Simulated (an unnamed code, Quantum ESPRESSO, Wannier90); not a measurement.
# Ballistic channels from Wannier functions: straight Pd chain, spacing 2.50 Å, part 2 of 6

Aim: a Wannier model and the conductance steps that follow from it, for this wire: straight Pd chain, spacing 2.50 Å.

Quantum ESPRESSO 7.5 and Wannier90 3.1.0; plane-wave DFT, PBE, GBRV ultrasoft pseudopotentials; cross-check by the unnamed code with PAW datasets.

So far. Step 2 (Self-consistent run): The run needed 14 iterations to bring the estimated error under 1e-07 Ry.

## (6) Wannier functions and transport, with dis_win_max − E_F = 9.0

Level of this step: maximally localised Wannier functions and ballistic conductance; plane-wave DFT, PBE, GBRV ultrasoft pseudopotentials (Wannier90).

Contents of wan_try.win:

```
num_wann = 9
num_bands = 37
num_iter = 200
num_print_cycles = 20
conv_tol = 1e-8
conv_window = 5
guiding_centres = true
dis_num_iter = 1500
dis_conv_tol = 1e-8
dis_win_min = -14.0875
dis_win_max = 5.9125
dis_froz_max = -1.5875
search_shells = 120
fermi_energy = -3.0875

transport = true
transport_mode = bulk
one_dim_axis = z
dist_cutoff = 17.4
dist_cutoff_mode = one_dim
tran_win_min = -4.0
tran_win_max = 2.0
tran_energy_step = 0.02

bands_plot = true
bands_num_points = 96
begin kpoint_path
G 0.0 0.0 0.0 Z 0.0 0.0 0.5
end kpoint_path

begin projections
Pd:s;p;d
end projections

begin unit_cell_cart
ang
  8.0000000000 0.0000000000 0.0000000000
  0.0000000000 8.0000000000 0.0000000000
  0.0000000000 0.0000000000 2.5000000000
end unit_cell_cart

begin atoms_frac
  Pd 0.0000000000 0.0000000000 0.0000000000
end atoms_frac

mp_grid = 1 1 14
begin kpoints
  0.0 0.0 0.0000000000
  0.0 0.0 0.0714285714
  0.0 0.0 0.1428571429
  0.0 0.0 0.2142857143
  0.0 0.0 0.2857142857
  0.0 0.0 0.3571428571
  0.0 0.0 0.4285714286
  0.0 0.0 0.5000000000
  0.0 0.0 0.5714285714
  0.0 0.0 0.6428571429
  0.0 0.0 0.7142857143
  0.0 0.0 0.7857142857
  0.0 0.0 0.8571428571
  0.0 0.0 0.9285714286
end kpoints
```

The run is started by

```sh
> OMP_NUM_THREADS=1 wannier90.x wan_try > wan_try.run.log
```

The log of the run:

```text
+---------------------------------------------------+
             |                                                   |
             |                   WANNIER90                       |
             |                                                   |
             +---------------------------------------------------+
             |                                                   |
             |        Welcome to the Maximally-Localized         |
             |        Generalized Wannier Functions code         |
[...]
|  Wannier90 Developer Group:                       |
             |    Giovanni Pizzi    (EPFL)                       |
             |    Valerio Vitale    (Cambridge)                  |
             |    David Vanderbilt  (Rutgers University)         |
             |    Nicola Marzari    (EPFL)                       |
             |    Ivo Souza         (Universidad del Pais Vasco) |
             |    Arash A. Mostofi  (Imperial College London)    |
             |    Jonathan R. Yates (University of Oxford)       |
[...]
|  For the full list of Wannier90 3.x authors,      |
             |  please check the code documentation and the      |
             |  README on the GitHub page of the code            |
[...]
|  Please cite                                      |
[...]
|  [ref] "Wannier90 as a community code:            |
             |        new features and applications",            |
             |        G. Pizzi et al., J. Phys. Cond. Matt. 32,  |
             |        165902 (2020).                             |
[...]
|  in any publications arising from the use of      |
             |  this code. For the method please cite            |
[...]
|  [ref] "Maximally Localized Generalised Wannier   |
             |         Functions for Composite Energy Bands"     |
             |         N. Marzari and D. Vanderbilt              |
             |         Phys. Rev. B 56 12847 (1997)              |
[...]
|  [ref] "Maximally Localized Wannier Functions     |
             |         for Entangled Energy Bands"               |
             |         I. Souza, N. Marzari and D. Vanderbilt    |
             |         Phys. Rev. B 65 035109 (2001)             |
[...]
| Copyright (c) 1996-2020                           |
             |        The Wannier90 Developer Group and          |
             |        individual contributors                    |
[...]
|      Release: 3.1.0        5th March    2020      |
[...]
| This program is free software; you can            |
[...]
|                        Shell   # Nearest-Neighbours                        |
 |                        -----   --------------------                        |
 |                          1               2                                 |
 |                          5               4                                 |
[...]
| Completeness relation is fully satisfied [Eq. (B1), PRB 56, 12847 (1997)]  |
[...]
|                  b_k Vectors (Ang^-1) and Weights (Ang^2)                  |
 |                  ----------------------------------------                  |
 |            No.         b_k(x)      b_k(y)      b_k(z)        w_b           |
 |            ---        --------------------------------     --------        |
 |             1         0.000000    0.000000    0.179520    15.514806        |
 |             2         0.000000    0.000000   -0.179520    15.514806        |
 |             3         0.785398    0.000000    0.000000     0.810569        |
 |             4         0.000000    0.785398    0.000000     0.810569        |
 |             5         0.000000   -0.785398    0.000000     0.810569        |
 |             6        -0.785398    0.000000    0.000000     0.810569        |
[...]
|                           b_k Directions (Ang^-1)                          |
 |                           -----------------------                          |
 |            No.           x           y           z                         |
 |            ---        --------------------------------                     |
 |             1         0.000000    0.000000    0.179520                     |
 |             2         0.785398    0.000000    0.000000                     |
 |             3         0.000000    0.785398    0.000000                     |
[...]
 *============================================================================*

 Starting a new Wannier90 calculation ...

 Reading overlaps from wan_try.mmn

 Reading projections from wan_try.amn

 *------------------------------- DISENTANGLE --------------------------------*
 +----------------------------------------------------------------------------+
 |                              Energy  Windows                               |
 |                              ---------------                               |
 |                   Outer:  -14.08750  to    5.91250  (eV)                   |
 |                   Inner:  -14.08750  to   -1.58750  (eV)                   |
 +----------------------------------------------------------------------------+
 Error at k-point    8 ndimwin  7 num_wann  9
 Exiting.......
 dis_windows: Energy window contains fewer states than number of target WFs
[the rest left out]
[key lines of the parts left out:]
|  Fermi energy (eV)                         :            -3.087             |
```

The program refused the input before any cycle.

The fault put into the input: an outer window with fewer states than Wannier functions at some k (dis_win_max − E_F = 9.0).

The outer window must hold at least num_wann states at every k: widen it, with enough bands computed to fill it.

(Part 2 of 6 ends here.)

[Logs are printed without paths, hosts, clocks, repeated set-up lines and the standing remarks that a program may print on its own settings, such as how far it seeks lower states.]

[Hosts, paths, dates, database ids (printed as entryN), source tags and the programs' standing remarks are cut or masked in the printed files.]

[Maps of the electrostatic potential energy from the unnamed code leave out the sawtooth potential of an applied field or a dipole correction, so their vacuum need not be flat; planar profiles and work functions include it.]
